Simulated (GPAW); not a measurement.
# Screening of a field by 1T-MnSe2 monolayer, part 2 of 3

How does 1T-MnSe2 monolayer screen a perpendicular field?

GPAW 26.7.0; GPAW, PAW setups; layer in a repeated cell with vacuum, relaxation of atoms and in-plane cell (the session's first sound run).

So far, dipole along the normal (e·Å): step 2 (relaxation) 4.4e-4; step 3 (plane waves, PBE) 3.2e-4; step 4 (In a field) -0.0603.

### Step 5. In a field

Level of this step: GPAW, PAW setups; slab in vacuum (GPAW).

Input file run.py:

```python
import json
import numpy as np
from ase import Atoms
from gpaw import GPAW, PW
from gpaw.external import ConstantElectricField

slab = Atoms(
    ['Se', 'Mn', 'Se'],
    positions=[
        [1.74100, 1.00517, 8.00000],
        [-0.00000, -0.00000, 9.43866],
        [-0.00000, 2.01033, 10.87732]],
    cell=[[3.48199, 0.0, 0.0], [-1.741, 3.01549, 0.0], [0.0, 0.0, 18.8773]],
    pbc=[True, True, False],
    magmoms=[0.0, 4.0, 0.0])

slab.calc = GPAW(mode=PW(400), xc='PBE', kpts={'size': (9, 9, 1), 'gamma': True},
                 occupations={'name': 'fermi-dirac', 'width': 0.05}, nbands='160%',
                 convergence={'density': 1e-05}, maxiter=200,
                 poissonsolver={'dipolelayer': 'xy'},
                 external=ConstantElectricField(-0.1, [0, 0, 1]),
                 symmetry={'tolerance': 1e-3}, txt='slab.txt')
result = {}
energy = slab.get_potential_energy()
fermi = slab.calc.get_fermi_level()
v = slab.calc.get_electrostatic_potential().mean((0, 1)) - fermi
n = slab.calc.get_pseudo_density().mean((0, 1))
L = slab.cell[2, 2]
z = np.arange(len(v)) * L / len(v)
low, high = slab.positions[:, 2].min(), slab.positions[:, 2].max()
below, above = np.interp([low - 5.8, high + 5.8], z, v)
slopes = [np.interp(x, z, np.gradient(v, z)) for x in (low - 5.8, high + 5.8)]
eps = np.array([[slab.calc.get_eigenvalues(k, s) for k in range(len(slab.calc.get_ibz_k_points()))]
                for s in range(slab.calc.get_number_of_spins())]) - fermi
top, bottom = eps[eps < 0].max(), eps[eps > 0].min()
dipole = slab.get_dipole_moment()[2]
print(f'energy {energy:.4f} eV, Fermi level {fermi:.4f} eV, dipole {dipole:.5f} e A')
print(f'potential 5.8 A off the faces, from the Fermi level: lower {below:.4f} eV, upper {above:.4f} eV')
print(f'slope of the potential there: lower {slopes[0]:.5f}, upper {slopes[1]:.5f} eV/A')
print(f'nearest levels on the mesh: {top:.4f} and {bottom:.4f} eV')
print('magnetic moment', round(slab.get_magnetic_moment(), 3))
result.update(energy=energy, fermi=fermi, dipole=dipole, below=below, above=above, slopes=slopes, edges=[top, bottom],
              z=z.tolist(), v=v.tolist(), n=n.tolist(), positions=slab.positions.tolist(),
              forces=slab.get_forces(apply_constraint=False).tolist(), moments=slab.get_magnetic_moments().tolist())
json.dump(result, open('result.json', 'w'))
```

Launch:

```console
$ OMP_NUM_THREADS=1 OPENBLAS_NUM_THREADS=1 python run.py
```

The program printed:

```text
energy -18.0791 eV, Fermi level -1.5200 eV, dipole -0.03012 e A
potential 5.8 A off the faces, from the Fermi level: lower 4.8237 eV, upper 5.3431 eV
slope of the potential there: lower -0.00000, upper 0.00004 eV/A
nearest levels on the mesh: -0.0183 and 0.0973 eV
magnetic moment 2.808
```

Run time: 2.4 min. Hardware: 1 thread of INTEL XEON PLATINUM 8581C at 2.10GHz (Emerald Rapids), shared host; peak memory 0.35 GiB.

Numbers from this step:

- dipole along the normal: -0.03012 e·Å
- levels nearest the Fermi level on the mesh: -0.01834, 0.09732 eV from the Fermi level
- site moments: -0.05572, 2.835, -0.05432 μB
- potential below the slab, the applied field's own ramp left out: 4.824 eV from the Fermi level
- potential above the slab, the applied field's own ramp left out: 5.343 eV from the Fermi level

Table of electrostatic potential energy of an electron (without an applied field's), less the Fermi level, planar mean by z:

z (Å), electrostatic potential energy of an electron (without an applied field's), less the Fermi level, planar mean (eV) and a bar from the least value:
```
      0.0        5.1 ##############################
      0.5        4.8 #############################
      1.0        4.8 #############################
      1.5        4.8 #############################
      2.0        4.8 #############################
      2.5        4.8 #############################
      3.0        4.8 #############################
      3.5        4.8 #############################
      4.0        4.8 #############################
      4.5        4.8 #############################
      5.0        4.8 #############################
      5.5        4.8 #############################
      6.0        4.7 #############################
      6.5        4.3 #############################
      7.0        2.3 ##########################
      7.5       -5.5 ################
      8.0      -18.2 
      8.5       -7.8 #############
      9.0       -6.7 ###############
      9.5      -10.5 ##########
     10.0       -5.5 ################
     10.5      -10.4 ##########
     11.0      -16.5 ##
     11.5       -2.2 ####################
     12.0        3.5 ############################
     12.5        4.9 #############################
     13.0        5.2 ##############################
     13.5        5.3 ##############################
     14.0        5.3 ##############################
     14.5        5.3 ##############################
     15.0        5.3 ##############################
     15.5        5.3 ##############################
     16.0        5.3 ##############################
     16.5        5.3 ##############################
     17.0        5.3 ##############################
     17.5        5.3 ##############################
     18.0        5.3 ##############################
     18.5        5.3 ##############################
```

The dipole is now -0.0301 e Å, against 3.2e-4 in the run without a field.

### Step 6. Field on

run.py: that of step 5 with these lines changed.

```diff
@@ -20,3 +20,3 @@
                  poissonsolver={'dipolelayer': 'xy'},
-                 external=ConstantElectricField(-0.1, [0, 0, 1]),
+                 external=ConstantElectricField(-0.05, [0, 0, 1]),
                  symmetry={'tolerance': 1e-3}, txt='slab.txt')
```

The program printed:

```text
energy -18.0780 eV, Fermi level -1.5196 eV, dipole -0.01506 e A
potential 5.8 A off the faces, from the Fermi level: lower 4.9530 eV, upper 5.2127 eV
slope of the potential there: lower -0.00001, upper 0.00003 eV/A
nearest levels on the mesh: -0.0183 and 0.0973 eV
magnetic moment 2.808
```

Wall time 2.5 min (1 thread); peak memory 0.35 GiB.

### Step 7. Field on

run.py: that of step 6 with these lines changed.

```diff
@@ -20,3 +20,3 @@
                  poissonsolver={'dipolelayer': 'xy'},
-                 external=ConstantElectricField(-0.05, [0, 0, 1]),
+                 external=ConstantElectricField(0.05, [0, 0, 1]),
                  symmetry={'tolerance': 1e-3}, txt='slab.txt')
```

The program printed:

```text
energy -18.0780 eV, Fermi level -1.5196 eV, dipole 0.01506 e A
potential 5.8 A off the faces, from the Fermi level: lower 5.2127 eV, upper 4.9531 eV
slope of the potential there: lower -0.00003, upper 0.00001 eV/A
nearest levels on the mesh: -0.0183 and 0.0973 eV
magnetic moment 2.808
```

The job ended after 2.5 min (1 thread; peak memory 0.35 GiB).

The electrostatic potential energy of an electron (without an applied field's), less the Fermi level, planar mean by z:

```
z (Å)  electrostatic potential energy of an electron (without an applied field's), less the Fermi level, planar mean (eV)
  0.0                                                                                                                5.08
  0.5                                                                                                                5.21
  1.0                                                                                                                5.21
  1.5                                                                                                                5.21
  2.0                                                                                                                5.21
  2.5                                                                                                                5.21
  3.0                                                                                                                5.21
  3.5                                                                                                                5.21
  4.0                                                                                                                5.21
  4.5                                                                                                                5.21
  5.0                                                                                                                5.20
  5.5                                                                                                                5.18
  6.0                                                                                                                5.08
  6.5                                                                                                                4.64
  7.0                                                                                                                2.67
  7.5                                                                                                               -5.19
  8.0                                                                                                               -18.0
  8.5                                                                                                               -7.68
  9.0                                                                                                               -6.60
  9.5                                                                                                               -10.5
 10.0                                                                                                               -5.61
 10.5                                                                                                               -10.6
 11.0                                                                                                               -16.8
 11.5                                                                                                               -2.48
 12.0                                                                                                                3.20
 12.5                                                                                                                4.56
 13.0                                                                                                                4.86
 13.5                                                                                                                4.93
 14.0                                                                                                                4.95
 14.5                                                                                                                4.95
 15.0                                                                                                                4.95
 15.5                                                                                                                4.95
 16.0                                                                                                                4.95
 16.5                                                                                                                4.95
 17.0                                                                                                                4.95
 17.5                                                                                                                4.95
 18.0                                                                                                                4.95
 18.5                                                                                                                4.96
```

### Step 8. Field on

run.py: that of step 7 with these lines changed.

```diff
@@ -20,3 +20,3 @@
                  poissonsolver={'dipolelayer': 'xy'},
-                 external=ConstantElectricField(0.05, [0, 0, 1]),
+                 external=ConstantElectricField(0.1, [0, 0, 1]),
                  symmetry={'tolerance': 1e-3}, txt='slab.txt')
```

The program printed:

```text
energy -18.0791 eV, Fermi level -1.5200 eV, dipole 0.03012 e A
potential 5.8 A off the faces, from the Fermi level: lower 5.3431 eV, upper 4.8237 eV
slope of the potential there: lower -0.00004, upper 0.00000 eV/A
nearest levels on the mesh: -0.0183 and 0.0973 eV
magnetic moment 2.808
```

Run time: 2.4 min. Hardware: 1 thread; peak memory 0.35 GiB.

Table of electrostatic potential energy of an electron (without an applied field's), less the Fermi level, planar mean by z:

```
z (Å)  electrostatic potential energy of an electron (without an applied field's), less the Fermi level, planar mean (eV)
    0                                                                                                                5.08
    1                                                                                                                5.34
    2                                                                                                                5.34
    3                                                                                                                5.34
    4                                                                                                                5.34
    5                                                                                                                5.33
    6                                                                                                                5.20
    7                                                                                                                2.78
    8                                                                                                               -17.9
    9                                                                                                               -6.58
   10                                                                                                               -5.64
   11                                                                                                               -16.8
   12                                                                                                                3.09
   13                                                                                                                4.74
   14                                                                                                                4.82
   15                                                                                                                4.82
   16                                                                                                                4.82
   17                                                                                                                4.82
   18                                                                                                                4.82
```

The dipole is now 0.0301 e Å, against 3.2e-4 in the run without a field.

### Step 9. In a field

run.py: that of step 8 with these lines changed.

```diff
@@ -20,3 +20,3 @@
                  poissonsolver={'dipolelayer': 'xy'},
-                 external=ConstantElectricField(0.1, [0, 0, 1]),
+                 external=ConstantElectricField(0.2, [0, 0, 1]),
                  symmetry={'tolerance': 1e-3}, txt='slab.txt')
```

The program printed:

```text
energy -18.0836 eV, Fermi level -1.5214 eV, dipole 0.06026 e A
potential 5.8 A off the faces, from the Fermi level: lower 5.6050 eV, upper 4.5661 eV
slope of the potential there: lower -0.00005, upper -0.00001 eV/A
nearest levels on the mesh: -0.0183 and 0.0973 eV
magnetic moment 2.808
```

The job ended after 2.5 min (1 thread; peak memory 0.35 GiB).

The dipole is now 0.0603 e Å, against 3.2e-4 in the run without a field.

(Part 2 of 3 ends here.)

[Logs are printed without paths, hosts, clocks, repeated set-up lines and the standing remarks that a program may print on its own settings, such as how far it seeks lower states.]

[Hosts, paths, dates, database ids (printed as entryN), source tags and the programs' standing remarks are cut or masked in the printed files.]
